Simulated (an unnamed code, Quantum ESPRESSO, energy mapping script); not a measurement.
# FeI2 in a distorted CdI2 structure: J from the energies of magnetic orders, part 2 of 2

Wanted: the magnetic order of FeI2 in a distorted CdI2 structure, its couplings and an estimate of its ordering temperature, by LDA+U (2.25 eV), QE, GBRV.

LDA with U = 2.25 eV on Fe d, ortho-atomic projectors; plane waves, U on orthogonalised atomic orbitals unless named otherwise, collinear spin, no spin–orbit coupling.

So far. Step 3 (Run 1 (parallel; cell A, 6 atoms)): The run ends ferromagnetic.

### 5. Run 3 (parallel; cell B, 6 atoms)

Level of this step: LDA with U = 2.25 eV on Fe d, ortho-atomic projectors, GBRV potentials (Quantum ESPRESSO).

A new cell needs its own zero of energy.

This run holds the same structure in another cell (a 3.983 → 3.932 Å, b 6.327 → 6.928 Å, c 6.840 → 7.465 Å, α 89.9 → 117.4°, β 89.1 → 105.3°).

Input file pw.in:

```
&control
  calculation = 'scf'
  prefix = 'pw'
  outdir = './tmp/'
  pseudo_dir = './pseudo/'
  verbosity = 'low'
/
&system
  ibrav = 0
  nat = 6
  ntyp = 2
  ecutwfc = 45
  ecutrho = 360
  nbnd = 47
  occupations = 'smearing'
  smearing = 'fd'
  degauss = 0.00367493
  nspin = 2
  starting_magnetization(1) = 0.2500
/
&electrons
  conv_thr = 1.5e-08
  electron_maxstep = 120
  mixing_beta = 0.3
  mixing_mode = 'plain'
/
ATOMIC_SPECIES
  Fe 55.8450 Fe.upf
  I 126.9045 I.upf
CELL_PARAMETERS angstrom
  -1.96606632 3.40532675 0.00000000
  -6.00023016 -3.46423450 0.01273077
  3.97264532 0.02339001 6.32019629
ATOMIC_POSITIONS crystal
  Fe 0.50000000 0.50000000 0.00000000
  Fe 0.00000000 0.00000000 0.00000000
  I 0.12841158 0.46162759 0.25682316
  I 0.62841158 0.96162759 0.25682316
  I 0.87158842 0.53837241 0.74317684
  I 0.37158842 0.03837241 0.74317684
K_POINTS automatic
  8 5 8 0 0 0
HUBBARD {ortho-atomic}
U Fe-3d 2.25
```

Started as:

```bash
OMP_NUM_THREADS=1 mpirun -n 8 pw.x -nk 8 -in pw.in > pw.out
```

What it wrote:

```text
[banner, memory and clock lines left out]
Program PWSCF v.7.5 starts
[...]
unit-cell volume          =    1163.1300 (a.u.)^3
     number of atoms/cell      =            6
[...]
number of electrons       =        60.00
     number of Kohn-Sham states=           47
     kinetic-energy cutoff     =      45.0000  Ry
     charge density cutoff     =     360.0000  Ry
[...]
The total energy is F=E-TS. E is the sum of the following terms:
     one-electron contribution =    -481.59026869 Ry
     hartree contribution      =     261.27034677 Ry
     xc contribution           =    -247.56185333 Ry
     ewald contribution        =    -291.47513290 Ry
     Hubbard energy            =       0.14750870 Ry
     total magnetization       =     8.00 Bohr mag/cell
     absolute magnetization    =     8.03 Bohr mag/cell
     convergence has been achieved in  27 iterations
[key lines of the parts left out:]
!    total energy              =    -759.21250012 Ry
the Fermi energy is     6.7520 ev
```

The run ends ferromagnetic. For each magnetic atom its energy differs from the parallel run of the first cell by -0.08 meV, an error that one common reference would have brought in.

### 6. Order 4: compensated +−, cell B of 6 atoms

This order reverses 4 of the 4 neighbours at 3.98 Å and 2 of the 2 neighbours at 6.33 Å, counted for an average magnetic atom.

pw.in, as its differences from that of step 5:

```diff
@@ -10,6 +10,6 @@
   nat = 6
-  ntyp = 2
+  ntyp = 3
   ecutwfc = 45
   ecutrho = 360
-  nbnd = 47
+  nbnd = 42
   occupations = 'smearing'
@@ -19,2 +19,3 @@
   starting_magnetization(1) = 0.2500
+  starting_magnetization(2) = -0.2500
 /
@@ -27,3 +28,4 @@
 ATOMIC_SPECIES
-  Fe 55.8450 Fe.upf
+  Fe1 55.8450 Fe.upf
+  Fe2 55.8450 Fe.upf
   I 126.9045 I.upf
@@ -34,4 +36,4 @@
 ATOMIC_POSITIONS crystal
-  Fe 0.50000000 0.50000000 0.00000000
-  Fe 0.00000000 0.00000000 0.00000000
+  Fe1 0.50000000 0.50000000 0.00000000
+  Fe2 0.00000000 0.00000000 0.00000000
   I 0.12841158 0.46162759 0.25682316
@@ -43,2 +45,3 @@
 HUBBARD {ortho-atomic}
-U Fe-3d 2.25
+U Fe1-3d 2.25
+U Fe2-3d 2.25
```

What it wrote:

```text
[banner, memory and clock lines left out]
Program PWSCF v.7.5 starts
[...]
unit-cell volume          =    1163.1300 (a.u.)^3
     number of atoms/cell      =            6
[...]
number of electrons       =        60.00
     number of Kohn-Sham states=           42
     kinetic-energy cutoff     =      45.0000  Ry
     charge density cutoff     =     360.0000  Ry
[...]
The total energy is F=E-TS. E is the sum of the following terms:
     one-electron contribution =    -481.78082132 Ry
     hartree contribution      =     261.46597073 Ry
     xc contribution           =    -247.56082794 Ry
     ewald contribution        =    -291.47513290 Ry
     Hubbard energy            =       0.14684691 Ry
     total magnetization       =     0.00 Bohr mag/cell
     absolute magnetization    =     7.35 Bohr mag/cell
     convergence has been achieved in  70 iterations
[key lines of the parts left out:]
!    total energy              =    -759.20944918 Ry
the Fermi energy is     6.8262 ev
```

The run ends antiferromagnetic, 28.86 meV a magnetic atom above the parallel order of its cell (energies taken at zero occupation width, not the printed F).

### 7. Run 5 (parallel; cell C, 6 atoms)

A new cell needs its own zero of energy.

This run holds the same structure in another cell (b 6.928 → 3.983 Å, c 7.465 → 12.653 Å, α 117.4 → 90.2°, β 105.3 → 90.0°, γ 90.0 → 119.6°).

Input file pw.in:

```
&control
  calculation = 'scf'
  prefix = 'pw'
  outdir = './tmp/'
  pseudo_dir = './pseudo/'
  verbosity = 'low'
/
&system
  ibrav = 0
  nat = 6
  ntyp = 2
  ecutwfc = 45
  ecutrho = 360
  nbnd = 47
  occupations = 'smearing'
  smearing = 'fd'
  degauss = 0.00367493
  nspin = 2
  starting_magnetization(1) = 0.2500
/
&electrons
  conv_thr = 1.5e-08
  electron_maxstep = 120
  mixing_beta = 0.3
  mixing_mode = 'plain'
/
ATOMIC_SPECIES
  Fe 55.8450 Fe.upf
  I 126.9045 I.upf
CELL_PARAMETERS angstrom
  1.96606632 -3.40532675 0.00000000
  -3.98314824 -0.02945387 0.00636538
  0.02100584 0.01212773 -12.65312336
ATOMIC_POSITIONS crystal
  Fe 0.00000000 0.00000000 0.50000000
  Fe 0.00000000 0.00000000 0.00000000
  I 0.33321601 0.66643202 0.37158842
  I 0.33321601 0.66643202 0.87158842
  I 0.66678399 0.33356798 0.12841158
  I 0.66678399 0.33356798 0.62841158
K_POINTS automatic
  9 9 3 0 0 0
HUBBARD {ortho-atomic}
U Fe-3d 2.25
```

What it wrote:

```text
[banner, memory and clock lines left out]
Program PWSCF v.7.5 starts
[...]
unit-cell volume          =    1163.1300 (a.u.)^3
     number of atoms/cell      =            6
[...]
number of electrons       =        60.00
     number of Kohn-Sham states=           47
     kinetic-energy cutoff     =      45.0000  Ry
     charge density cutoff     =     360.0000  Ry
[...]
The total energy is F=E-TS. E is the sum of the following terms:
     one-electron contribution =    -481.58824892 Ry
     hartree contribution      =     261.26817356 Ry
     xc contribution           =    -247.56175944 Ry
     ewald contribution        =    -291.47513281 Ry
     Hubbard energy            =       0.14748570 Ry
     total magnetization       =     8.00 Bohr mag/cell
     absolute magnetization    =     8.03 Bohr mag/cell
     convergence has been achieved in  26 iterations
[key lines of the parts left out:]
!    total energy              =    -759.21254729 Ry
the Fermi energy is     6.7551 ev
```

The run ends ferromagnetic. For each magnetic atom its energy differs from the parallel run of the first cell by -0.53 meV, an error that one common reference would have brought in.

### 8. Compensated +− start in cell C (6 atoms)

This order reverses 0 of the 4 neighbours at 3.98 Å and 2 of the 2 neighbours at 6.33 Å, counted for an average magnetic atom.

pw.in, as its differences from that of step 7:

```diff
@@ -10,6 +10,6 @@
   nat = 6
-  ntyp = 2
+  ntyp = 3
   ecutwfc = 45
   ecutrho = 360
-  nbnd = 47
+  nbnd = 42
   occupations = 'smearing'
@@ -19,2 +19,3 @@
   starting_magnetization(1) = 0.2500
+  starting_magnetization(2) = -0.2500
 /
@@ -27,3 +28,4 @@
 ATOMIC_SPECIES
-  Fe 55.8450 Fe.upf
+  Fe1 55.8450 Fe.upf
+  Fe2 55.8450 Fe.upf
   I 126.9045 I.upf
@@ -34,4 +36,4 @@
 ATOMIC_POSITIONS crystal
-  Fe 0.00000000 0.00000000 0.50000000
-  Fe 0.00000000 0.00000000 0.00000000
+  Fe1 0.00000000 0.00000000 0.50000000
+  Fe2 0.00000000 0.00000000 0.00000000
   I 0.33321601 0.66643202 0.37158842
@@ -43,2 +45,3 @@
 HUBBARD {ortho-atomic}
-U Fe-3d 2.25
+U Fe1-3d 2.25
+U Fe2-3d 2.25
```

What it wrote:

```text
[banner, memory and clock lines left out]
Program PWSCF v.7.5 starts
[...]
unit-cell volume          =    1163.1300 (a.u.)^3
     number of atoms/cell      =            6
[...]
number of electrons       =        60.00
     number of Kohn-Sham states=           42
     kinetic-energy cutoff     =      45.0000  Ry
     charge density cutoff     =     360.0000  Ry
[...]
The total energy is F=E-TS. E is the sum of the following terms:
     one-electron contribution =    -481.66662524 Ry
     hartree contribution      =     261.33690197 Ry
     xc contribution           =    -247.55645581 Ry
     ewald contribution        =    -291.47513281 Ry
     Hubbard energy            =       0.14893163 Ry
     total magnetization       =     0.00 Bohr mag/cell
     absolute magnetization    =     7.86 Bohr mag/cell
     convergence has been achieved in  46 iterations
[key lines of the parts left out:]
!    total energy              =    -759.21537052 Ry
the Fermi energy is     6.7825 ev
```

The run ends antiferromagnetic, 19.46 meV a magnetic atom below the parallel order of its cell (energies taken at zero occupation width, not the printed F).

### 9. From energies to couplings

Each energy difference is a sum of couplings weighted by the pairs that the order reverses. A few near shells are fitted to the differences by least squares. Energies are those extrapolated to zero occupation width, not the free energies F.

The orders side by side; each is measured from the parallel order in the same cell and on the same mesh:

| order | atoms | energy (meV a magnetic atom) | moments (μB) | moments kept as typed | opposed neighbours at 3.98, 6.33 Å |
| --- | --- | --- | --- | --- | --- |
| parallel in cell A | 6 | 0.00 | 3.49 | yes | 0, 0 |
| parallel in cell B | 6 | 0.00 | 3.49 | yes | 0, 0 |
| compensated +− in cell B | 6 | 28.86 | 3.45 | yes | 4, 2 |
| parallel in cell C | 6 | 0.00 | 3.49 | yes | 0, 0 |
| compensated +− in cell C | 6 | -19.46 | 3.47 | yes | 0, 2 |

The Heisenberg fit (each pair counts twice, positive J is ferromagnetic):

| pair | distance (Å) | neighbours | J (meV) |
| --- | --- | --- | --- |
| Fe–Fe | 3.98 | 4 | 6.04 |
| Fe–Fe | 6.33 | 2 | -4.87 |

Limits of this fit: the pairs at 3.93 Å are left out of the fit, though near enough to matter; near shells that these orders cannot separate enter the values; 1 of the orders did not finish or lost their signs.

### 10. Outcome

```yaml
lowest_order_tried: compensated +− in cell C
largest_fitted_value_a_combination_of_shells_fe_fe_at_3p98_a: 6.04 meV
```

**Reading.** Of the orders tried, FeI2 in a distorted CdI2 structure prefers the order “compensated +− in cell C” under LDA+U (2.25 eV), QE, GBRV, with 0 of 4 neighbours at 3.98 Å and 2 of 2 neighbours at 6.33 Å opposed. Orders that were not tried, spirals among them, may lie lower. The largest fitted coupling is the Fe–Fe pair at 3.98 Å, ferromagnetic at 6.0 meV, across a ligand at about 90°. The orders also reverse pairs at 6.84 and 7.47 Å, which are not fitted, so the fitted values hold their part too. No fitted order reverses the pairs at 6.93, 7.86 and 7.97 Å, so their coupling is unknown and is set to zero in the model. 2 energy differences fix 2 couplings with none to spare, so the fit tests nothing. In the fitted orders moments change by up to 1.3 % against the parallel run of the same cell, so their size stays put. The pairs at 3.93 Å are nearer than the strongest fitted shell or at most 15 % farther, and these orders do not fix their coupling, so no ordering temperature is given. Every order is gapless on its mesh at this level. In a metal exchange reaches farther, and a short model of fixed moments is less apt; where the compound is in fact an insulator, these couplings come from a wrongly metallic state. With a near shell that the orders cannot separate, no temperature is given. The cell was built from a prototype and relaxed; a distortion that needs a larger cell, or another structure that the compound may prefer, is not captured.

[Logs and program files are shortened in this print: banners, set-up blocks, solver, clock and traceback lines can be left out without a mark of their own.]

[Logs are printed without paths, hosts, clocks, repeated set-up lines and the standing remarks that a program may print on its own settings, such as how far it seeks lower states.]

[Hosts, paths, dates, database ids (printed as entryN), source tags and the programs' standing remarks are cut or masked in the printed files.]

[Where a cell is said to come from a database of computed structures, the database is the Materials Project.]
